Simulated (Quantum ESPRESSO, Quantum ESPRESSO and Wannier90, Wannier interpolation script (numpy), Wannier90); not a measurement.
# 1T WS2 monolayer: intrinsic spin Hall effect

Wanted: a Wannier model of 1T WS2 monolayer with spin–orbit coupling and its spin Hall conductivity.

Program: Quantum ESPRESSO and Wannier90. Level of theory: PBE, plane waves, spinors with spin–orbit coupling; Wannier interpolation. Results are calculated unless marked as measured.

This is a report of a sequence of runs, with most program output left out.

**1. The structure**

The cell holds 3 atoms: 1 W and 2 S. Its edges and angles: a = 3.663 Å, b = 3.663 Å, c = 16.080 Å, α = 90.0°, β = 90.0°, γ = 120.0°. own sheet built from covalent radii, 13 A of vacuum; start for a relaxation. Vacuum lies along c.

 

**2. Coarse relaxation**

The built sheet is only a guess, so atoms and in-plane cell are relaxed first, cheaply: no spin–orbit coupling and a coarse mesh. The height of the cell is held.

File relax.in:

```
&control
  calculation = 'vc-relax', prefix = 'w', outdir = './tmp', pseudo_dir = './pseudo', forc_conv_thr = 2e-03, etot_conv_thr = 1e-5, nstep = 45
/
&system
  ibrav = 0, nat = 3, ntyp = 2
  ecutwfc = 67
  occupations = 'smearing', smearing = 'fd', degauss = 0.003675
/
&electrons
  conv_thr = 1e-09, mixing_beta = 0.4, electron_maxstep = 100
/
&ions
/
&cell
  cell_dofree = '2Dxy', press_conv_thr = 2.0
/
CELL_PARAMETERS angstrom
 3.6632400000 0.0000000000 0.0000000000
 -1.8316200000 3.1724590000 0.0000000000
 0.0000000000 0.0000000000 16.0800000000
ATOMIC_SPECIES
 W 1.0 W.upf
 S 1.0 S.upf
ATOMIC_POSITIONS crystal
 W 0.0000000000 0.0000000000 0.5000000000
 S 0.3333333300 0.6666666700 0.5958092300
 S 0.6666666700 0.3333333300 0.4041907700
K_POINTS automatic
 5 5 1 0 0 0
```

Launch:

```console
> OMP_NUM_THREADS=1 mpirun -n 4 pw.x -nk 4 -in relax.in > relax.out
```

The job ended after 86 s (4 MPI ranks of Arm Neoverse V2, shared host; 5.7 min of CPU time).

Over 11 geometries the lattice constant goes from 3.663 to 3.242 Å and the thickness between the outer atoms from 3.08 to 3.10 Å; the total force ends at 0.0088 eV/Å.

**3. Relaxation**

A finer mesh and a tighter force limit finish the relaxation; a new start also renews the basis for the changed cell.

File relax.in:

```
&control
  calculation = 'vc-relax', prefix = 'w', outdir = './tmp', pseudo_dir = './pseudo', forc_conv_thr = 4e-04, etot_conv_thr = 1e-5, nstep = 45
/
&system
  ibrav = 0, nat = 3, ntyp = 2
  ecutwfc = 67
  occupations = 'smearing', smearing = 'fd', degauss = 0.003675
/
&electrons
  conv_thr = 1e-09, mixing_beta = 0.4, electron_maxstep = 100
/
&ions
/
&cell
  cell_dofree = '2Dxy', press_conv_thr = 0.5
/
CELL_PARAMETERS angstrom
 3.2416768963 0.0000000000 0.0000000000
 -1.6208384482 2.8073745431 0.0000000000
 0.0000000000 0.0000000000 16.0800000000
ATOMIC_SPECIES
 W 1.0 W.upf
 S 1.0 S.upf
ATOMIC_POSITIONS crystal
 W 0.0000000000 0.0000000000 0.5000000000
 S 0.3333333333 0.6666666667 0.5964625728
 S 0.6666666667 0.3333333333 0.4035374272
K_POINTS automatic
 8 8 1 0 0 0
```

Elapsed: 61 s, on 4 MPI ranks.

Over 9 geometries the lattice constant goes from 3.242 to 3.212 Å and the thickness between the outer atoms from 3.10 to 3.15 Å; the total force ends at 0.0025 eV/Å.

**4. SCF on spinors**

A spin Hall current needs spin–orbit coupling here, so the states are spinors from the start. The run fixes the density and the energy scale for the windows of the Wannier step.

File scf.in:

```
&control
  calculation = 'scf', prefix = 'w', outdir = './tmp', pseudo_dir = './pseudo'
/
&system
  ibrav = 0, nat = 3, ntyp = 2
  ecutwfc = 63
  occupations = 'smearing', smearing = 'fd', degauss = 0.003675
  nbnd = 39
  noncolin = .true., lspinorb = .true.
/
&electrons
  conv_thr = 1e-09, mixing_beta = 0.7, mixing_mode = 'local-TF', electron_maxstep = 100
/
CELL_PARAMETERS angstrom
 3.21180555 0.00000000 0.00000000
 -1.60590278 2.78150520 0.00000000
 0.00000000 0.00000000 16.08000000
ATOMIC_SPECIES
 W 1.0 W.upf
 S 1.0 S.upf
ATOMIC_POSITIONS crystal
 W -0.00000000 -0.00000000 0.50000000
 S 0.33333333 0.66666667 0.59802339
 S 0.66666667 0.33333333 0.40197661
K_POINTS automatic
 8 8 1 0 0 0
```

Launch:

```console
> OMP_NUM_THREADS=1 mpirun -n 4 pw.x -nk 4 -in scf.in > scf.out
```

The job ended after 45 s (4 MPI ranks; 3 min of CPU time).

This step gave:

```
Fermi energy : 1.388 eV
```

The run, held to time reversal, converged; its Fermi energy lies at 1.39 eV on this program's zero.

**5. Reference path**

A path that lies mostly off the mesh serves as the test of the interpolation.

File bands.in:

```
&control
  calculation = 'bands', prefix = 'w', outdir = './tmp', pseudo_dir = './pseudo', verbosity = 'low'
/
&system
  ibrav = 0, nat = 3, ntyp = 2
  ecutwfc = 63
  occupations = 'smearing', smearing = 'fd', degauss = 0.003675
  nbnd = 39
  noncolin = .true., lspinorb = .true.
/
&electrons
  conv_thr = 1e-09, mixing_beta = 0.7, mixing_mode = 'local-TF', electron_maxstep = 100, diago_full_acc = .true.
/
CELL_PARAMETERS angstrom
 3.21180555 0.00000000 0.00000000
 -1.60590278 2.78150520 0.00000000
 0.00000000 0.00000000 16.08000000
ATOMIC_SPECIES
 W 1.0 W.upf
 S 1.0 S.upf
ATOMIC_POSITIONS crystal
 W -0.00000000 -0.00000000 0.50000000
 S 0.33333333 0.66666667 0.59802339
 S 0.66666667 0.33333333 0.40197661
K_POINTS crystal_b
4
 0.00000000 0.00000000 0.00000000 10
 0.50000000 0.00000000 0.00000000 10
 0.33333333 0.33333333 0.00000000 10
 0.00000000 0.00000000 0.00000000 10
```

Launch:

```console
> OMP_NUM_THREADS=1 mpirun -n 4 pw.x -nk 4 -in bands.in > bands.out
```

Run time: 83 s. Hardware: 4 MPI ranks; 5.5 min of CPU time.

**6. States on the Wannier mesh**

This interface needs every point of a uniform mesh, without symmetry, and many empty states for the outer window.

File nscf.in:

```
&control
  calculation = 'nscf', prefix = 'w', outdir = './tmp', pseudo_dir = './pseudo', verbosity = 'low'
/
&system
  ibrav = 0, nat = 3, ntyp = 2
  ecutwfc = 63
  occupations = 'smearing', smearing = 'fd', degauss = 0.003675
  nbnd = 102
  noncolin = .true., lspinorb = .true.
  nosym = .true., noinv = .true.
/
&electrons
  conv_thr = 1e-09, mixing_beta = 0.7, mixing_mode = 'local-TF', electron_maxstep = 100, diago_full_acc = .true.
/
CELL_PARAMETERS angstrom
 3.21180555 0.00000000 0.00000000
 -1.60590278 2.78150520 0.00000000
 0.00000000 0.00000000 16.08000000
ATOMIC_SPECIES
 W 1.0 W.upf
 S 1.0 S.upf
ATOMIC_POSITIONS crystal
 W -0.00000000 -0.00000000 0.50000000
 S 0.33333333 0.66666667 0.59802339
 S 0.66666667 0.33333333 0.40197661
K_POINTS crystal
25
 0.0000000000 0.0000000000 0.0000000000 0.04000000
 0.0000000000 0.2000000000 0.0000000000 0.04000000
 0.0000000000 0.4000000000 0.0000000000 0.04000000
 ... (the rest of the uniform mesh)
```

Launch:

```console
> OMP_NUM_THREADS=1 mpirun -n 4 pw.x -nk 4 -in nscf.in > nscf.out
```

Elapsed: 4.6 min, on 4 MPI ranks.

**7. The interface to Wannier90**

Overlaps between neighbouring points give spreads and the position operator; the spin matrices serve the spin current.

File pw2wan.in:

```
&inputpp
  outdir = './tmp', prefix = 'w', seedname = 'w'
  write_mmn = .true., write_amn = .true., write_spn = .true., spn_formatted = .true.
/
```

Launch:

```console
> OMP_NUM_THREADS=1 mpirun -n 4 pw2wannier90.x -in pw2wan.in > pw2wannier90.out
```

Run time: 26 s. Hardware: 4 MPI ranks.

**8. Subspace and localisation**

Wannier90 first disentangles the subspace, then fixes the gauge.

File w.win:

```
num_wann = 28
num_bands = 94
exclude_bands = 1-8
dis_win_max = 23.05
dis_froz_max = 4.39
dis_num_iter = 200
dis_conv_tol = 1e-7
dis_mix_ratio = 0.8
num_iter = 200
conv_tol = 1e-6
conv_window = 4
num_print_cycles = 50
guiding_centres = true
spinors = true
spn_formatted = true
write_u_matrices = true
begin projections
f=-0.000000,-0.000000,0.500000:s;d
f=0.333333,0.666667,0.598023:s;p
f=0.666667,0.333333,0.401977:s;p
end projections
begin unit_cell_cart
ang
 3.21180555 0.00000000 0.00000000
 -1.60590278 2.78150520 0.00000000
 0.00000000 0.00000000 16.08000000
end unit_cell_cart
begin atoms_frac
W -0.00000000 -0.00000000 0.50000000
S 0.33333333 0.66666667 0.59802339
S 0.66666667 0.33333333 0.40197661
end atoms_frac
mp_grid = 5 5 1
begin kpoints
 0.0000000000 0.0000000000 0.0000000000
 0.0000000000 0.2000000000 0.0000000000
 0.0000000000 0.4000000000 0.0000000000
 ... (the rest of the uniform mesh)
end kpoints
```

Launch:

```console
> OMP_NUM_THREADS=1 mpirun -n 4 wannier90.x w > wannier90.out
```

This step gave:

```
gauge-invariant spread : 33.83 Å²
diagonal spread        : 0.02351 Å²
off-diagonal spread    : 5.420 Å²
total spread           : 39.27 Å²
```

**9. Check of the interpolation**

Before any sum the model is held against the path.

File w.win:

```
(the same file with)
geninterp = true
```

Launch:

```console
> OMP_NUM_THREADS=1 postw90.x w > geninterp.out
```

Wannier model against the run's bands. Electronic bands along the path, in eV, zero at the Fermi level; # counts the bands kept:

| point | #11 | #12 | #13 | #14 | #15 | #16 | #17 | #18 |
| --- | --- | --- | --- | --- | --- | --- | --- | --- |
| Γ | -0.79 | -0.79 | -0.66 | -0.66 | -0.58 | -0.58 | -0.53 | -0.53 |
| halfway | -2.17 | -2.17 | -1.53 | -1.53 | 0.68 | 0.68 | 1.00 | 1.00 |
| M | -2.15 | -2.15 | -1.93 | -1.93 | 1.40 | 1.40 | 2.02 | 2.02 |
| halfway | -3.27 | -3.27 | -0.73 | -0.73 | 1.25 | 1.25 | 1.79 | 1.79 |
| K | -4.18 | -4.18 | 0.56 | 0.56 | 0.71 | 0.71 | 1.09 | 1.09 |
| halfway | -2.44 | -2.44 | -0.73 | -0.73 | 0.04 | 0.04 | 1.55 | 1.55 |
| Γ | -0.79 | -0.79 | -0.66 | -0.66 | -0.58 | -0.58 | -0.53 | -0.53 |

The same for DFT:

| point | #11 | #12 | #13 | #14 | #15 | #16 | #17 | #18 |
| --- | --- | --- | --- | --- | --- | --- | --- | --- |
| Γ | -0.79 | -0.79 | -0.66 | -0.66 | -0.58 | -0.58 | -0.53 | -0.53 |
| M | -2.17 | -2.17 | -1.98 | -1.98 | 1.53 | 1.53 | 2.32 | 2.32 |
| K | -3.98 | -3.98 | 0.53 | 0.53 | 0.63 | 0.63 | 0.99 | 0.99 |
| Γ | -0.79 | -0.79 | -0.66 | -0.66 | -0.58 | -0.58 | -0.53 | -0.53 |

Read from the output:

| Item | Value |
| --- | --- |
| miss along the path near the Fermi energy, r.m.s. | 0.0412 eV |
| miss along the path near the Fermi energy, largest | 0.1296 eV |

**10. Interpolation on dense meshes**

Now the model is summed over the zone. Several meshes show the convergence; the finer ones use the symmetry of the state to skip equivalent points.

A script takes Wannier90's subspace and gauge as they are, with no iterations of its own, and reads the exact spin matrices. Pairs of states closer than 0.02 eV are damped in the spin and orbital sums (the key broadening serves the optics alone). Meshes are rounded to multiples of the Wannier mesh, and the results are averaged over the point group, which imposes its zeros and equalities. The cell holds 16.1 Å along the normal, vacuum included. Logs give S/cm of that cell; tables and results give the sheet's conductance, and components with a current or field along the normal have no meaning.

File berry.in:

```
seed = w
model = wannier90
reduce_mesh = true
fermi_energy = 1.38827
temperature = 100
threads = 4
electrons = 18
meshes = 60 60 1  125 125 1  190 190 1
outer_window = -14.24 23.05
frozen_window = -14.24 4.39
broadening = 0.2
filled_bands = 18
```

Launch:

```console
> python berry.py berry.in
```

Elapsed: 5.1 s, on 4 threads; peak memory 0.19 GiB.

The model follows the run's bands within 1.5 eV of the Fermi energy to 41 meV r.m.s. and 130 meV at worst, inside the 50 and 400 meV that were set as limits.

On the meshes from coarse to fine the spin Hall component z:xy at 100 K reads -0.501, -0.648 and -0.652 (hbar/e) e²/h. The last step changes it by under 1 %.

Hybrid Wannier centre against k along the second vector; 7 of 18 lines; values in fraction of the first vector:

| k along the second vector | 1 | 2 | 3 | 4 | 5 | 6 | 7 |
| --- | --- | --- | --- | --- | --- | --- | --- |
| 0.000 | 0.001 | 0.001 | 0.23 | 0.23 | 0.345 | 0.345 | 0.425 |
| 0.033 | 0.018 | 0.11 | 0.14 | 0.3 | 0.317 | 0.355 | 0.358 |
| 0.083 | 0.022 | 0.132 | 0.151 | 0.311 | 0.327 | 0.355 | 0.356 |
| 0.117 | 0.028 | 0.14 | 0.156 | 0.319 | 0.333 | 0.354 | 0.355 |
| 0.167 | 0.045 | 0.151 | 0.167 | 0.324 | 0.336 | 0.355 | 0.358 |
| 0.200 | 0.063 | 0.156 | 0.179 | 0.321 | 0.333 | 0.36 | 0.363 |
| 0.233 | 0.091 | 0.159 | 0.198 | 0.318 | 0.329 | 0.365 | 0.368 |
| 0.283 | 0.128 | 0.162 | 0.239 | 0.315 | 0.324 | 0.364 | 0.372 |
| 0.317 | 0.131 | 0.165 | 0.26 | 0.317 | 0.328 | 0.357 | 0.369 |
| 0.367 | 0.106 | 0.171 | 0.237 | 0.332 | 0.339 | 0.353 | 0.365 |
| 0.400 | 0.083 | 0.175 | 0.218 | 0.34 | 0.345 | 0.355 | 0.364 |
| 0.433 | 0.057 | 0.178 | 0.204 | 0.347 | 0.35 | 0.357 | 0.364 |
| 0.483 | 0.014 | 0.186 | 0.192 | 0.351 | 0.352 | 0.362 | 0.363 |
| 0.517 | 0.014 | 0.186 | 0.192 | 0.351 | 0.352 | 0.362 | 0.363 |
| 0.567 | 0.057 | 0.178 | 0.204 | 0.347 | 0.35 | 0.357 | 0.364 |
| 0.600 | 0.083 | 0.175 | 0.218 | 0.34 | 0.345 | 0.355 | 0.364 |
| 0.633 | 0.106 | 0.171 | 0.237 | 0.332 | 0.339 | 0.353 | 0.365 |
| 0.683 | 0.131 | 0.165 | 0.26 | 0.317 | 0.328 | 0.357 | 0.369 |
| 0.717 | 0.128 | 0.162 | 0.239 | 0.315 | 0.324 | 0.364 | 0.372 |
| 0.767 | 0.091 | 0.159 | 0.198 | 0.318 | 0.329 | 0.365 | 0.368 |
| 0.800 | 0.063 | 0.156 | 0.179 | 0.321 | 0.333 | 0.36 | 0.363 |
| 0.833 | 0.045 | 0.151 | 0.167 | 0.324 | 0.336 | 0.355 | 0.358 |
| 0.883 | 0.028 | 0.14 | 0.156 | 0.319 | 0.333 | 0.354 | 0.355 |
| 0.917 | 0.022 | 0.132 | 0.151 | 0.311 | 0.327 | 0.355 | 0.356 |
| 0.967 | 0.018 | 0.11 | 0.14 | 0.3 | 0.317 | 0.355 | 0.358 |
| 1.000 | 0.001 | 0.001 | 0.23 | 0.23 | 0.345 | 0.345 | 0.425 |

The lowest 18 bands of the model come within 73 meV of the next, too close against the model's miss for its index to be trusted.

T = 100 K, mesh [190, 190, 1]. Table of spin Hall conductivity, z:xy by shift of the Fermi energy, zero at the neutral filling:

| shift of the Fermi energy (eV) | spin Hall conductivity, z:xy ((hbar/e) e²/h) |
| --- | --- |
| -1.50 | -0.51 |
| -1.35 | -0.617 |
| -1.20 | -0.811 |
| -1.05 | -0.798 |
| -0.95 | -0.582 |
| -0.80 | -0.132 |
| -0.65 | -0.025 |
| -0.50 | -0.463 |
| -0.35 | -0.386 |
| -0.20 | -0.452 |
| -0.05 | -0.581 |
| 0.00 | -0.652 |
| 0.05 | -0.697 |
| 0.20 | -0.835 |
| 0.35 | -1.28 |
| 0.50 | -1.17 |
| 0.65 | -0.64 |
| 0.80 | 0.015 |
| 0.95 | 0.291 |
| 1.05 | 0.439 |
| 1.20 | 0.575 |
| 1.35 | 0.561 |
| 1.50 | 0.372 |

**11. Spin Hall conductivity by postw90**

postw90 gives one component by its own formula, as a check of size and sign.

File w.win:

```
(the same file with)
berry = true
berry_task = shc
shc_method = qiao
berry_kmesh = 55 55 1
shc_alpha = 1
shc_beta = 2
shc_gamma = 3
kubo_adpt_smr = false
kubo_smr_fixed_en_width = 0.1
fermi_energy_min = 0.3883
fermi_energy_max = 2.3883
fermi_energy_step = 0.1
```

Launch:

```console
> OMP_NUM_THREADS=1 mpirun -n 4 postw90.x w > shc.out
```

T = 0 K, mesh [55, 55, 1]. Table of spin Hall conductivity, z:xy by shift of the Fermi energy, zero at the Fermi energy typed for the model:

| shift of the Fermi energy (eV) | spin Hall conductivity, z:xy ((hbar/e) e²/h) |
| --- | --- |
| -1.000 | -0.568 |
| -0.900 | -0.594 |
| -0.800 | -0.323 |
| -0.700 | -0.076 |
| -0.600 | -0.344 |
| -0.500 | -0.45 |
| -0.400 | -0.434 |
| -0.300 | -0.41 |
| -0.200 | -0.504 |
| -0.100 | -0.507 |
| 0.000 | -0.507 |
| 0.100 | -0.548 |
| 0.200 | -0.672 |
| 0.300 | -1.07 |
| 0.400 | -1.02 |
| 0.500 | -0.899 |
| 0.600 | -0.694 |
| 0.700 | -0.361 |
| 0.800 | -0.046 |
| 0.900 | 0.15 |
| 1.000 | 0.303 |

The scan is centred on the Fermi energy typed for the model. At zero temperature and on this coarse mesh it is a rough check: at zero shift it gives -0.507 against -0.652 from the script's dense sum.

**12. By hand**

The log gives -157.2 (ħ/e) × S/cm for a cell 16.08 Å high. A sheet's conductance is that value times the height: -157.2 S/cm × 16.08×10⁻⁸ cm = -2.528×10⁻⁵ S. One quantum is e²/h = 3.874×10⁻⁵ S, so the sheet carries -0.652 (ħ/e) × e²/h, whatever the vacuum.

**13. What came out**

| Item | Value |
| --- | --- |
| spin Hall conductivity z:xy (spin:current,field) at 100 K | -0.652 (hbar/e) e²/h |
| Wannier functions | 28, miss along the path 41 meV r.m.s. near the Fermi energy |

The spin Hall conductivity z:xy is -0.652 (hbar/e) e²/h. Within ±1.0 eV this spin Hall component is largest in size, about -1.3, with the Fermi energy shifted by 0.40 eV, and it changes sign in that range; away from zero shift the mesh wasn't checked. Only the intrinsic part is computed; wherever there are carriers, scattering adds side-jump and skew parts of either sign.

[Logs and program files are shortened in this print: banners, set-up blocks, solver, clock and traceback lines can be left out without a mark of their own.]

[Logs are printed without paths, hosts, clocks, repeated set-up lines and the standing remarks that a program may print on its own settings, such as how far it seeks lower states.]

[Hosts, paths, dates, database ids (printed as entryN), source tags and the programs' standing remarks are cut or masked in the printed files.]

[Where a cell is said to come from a database of computed structures, the database is the Materials Project.]

[Lattice constants of own cells that a recipe calls measured were typed without a cited source.]

[This study's Quantum ESPRESSO runs used version 7.5.]
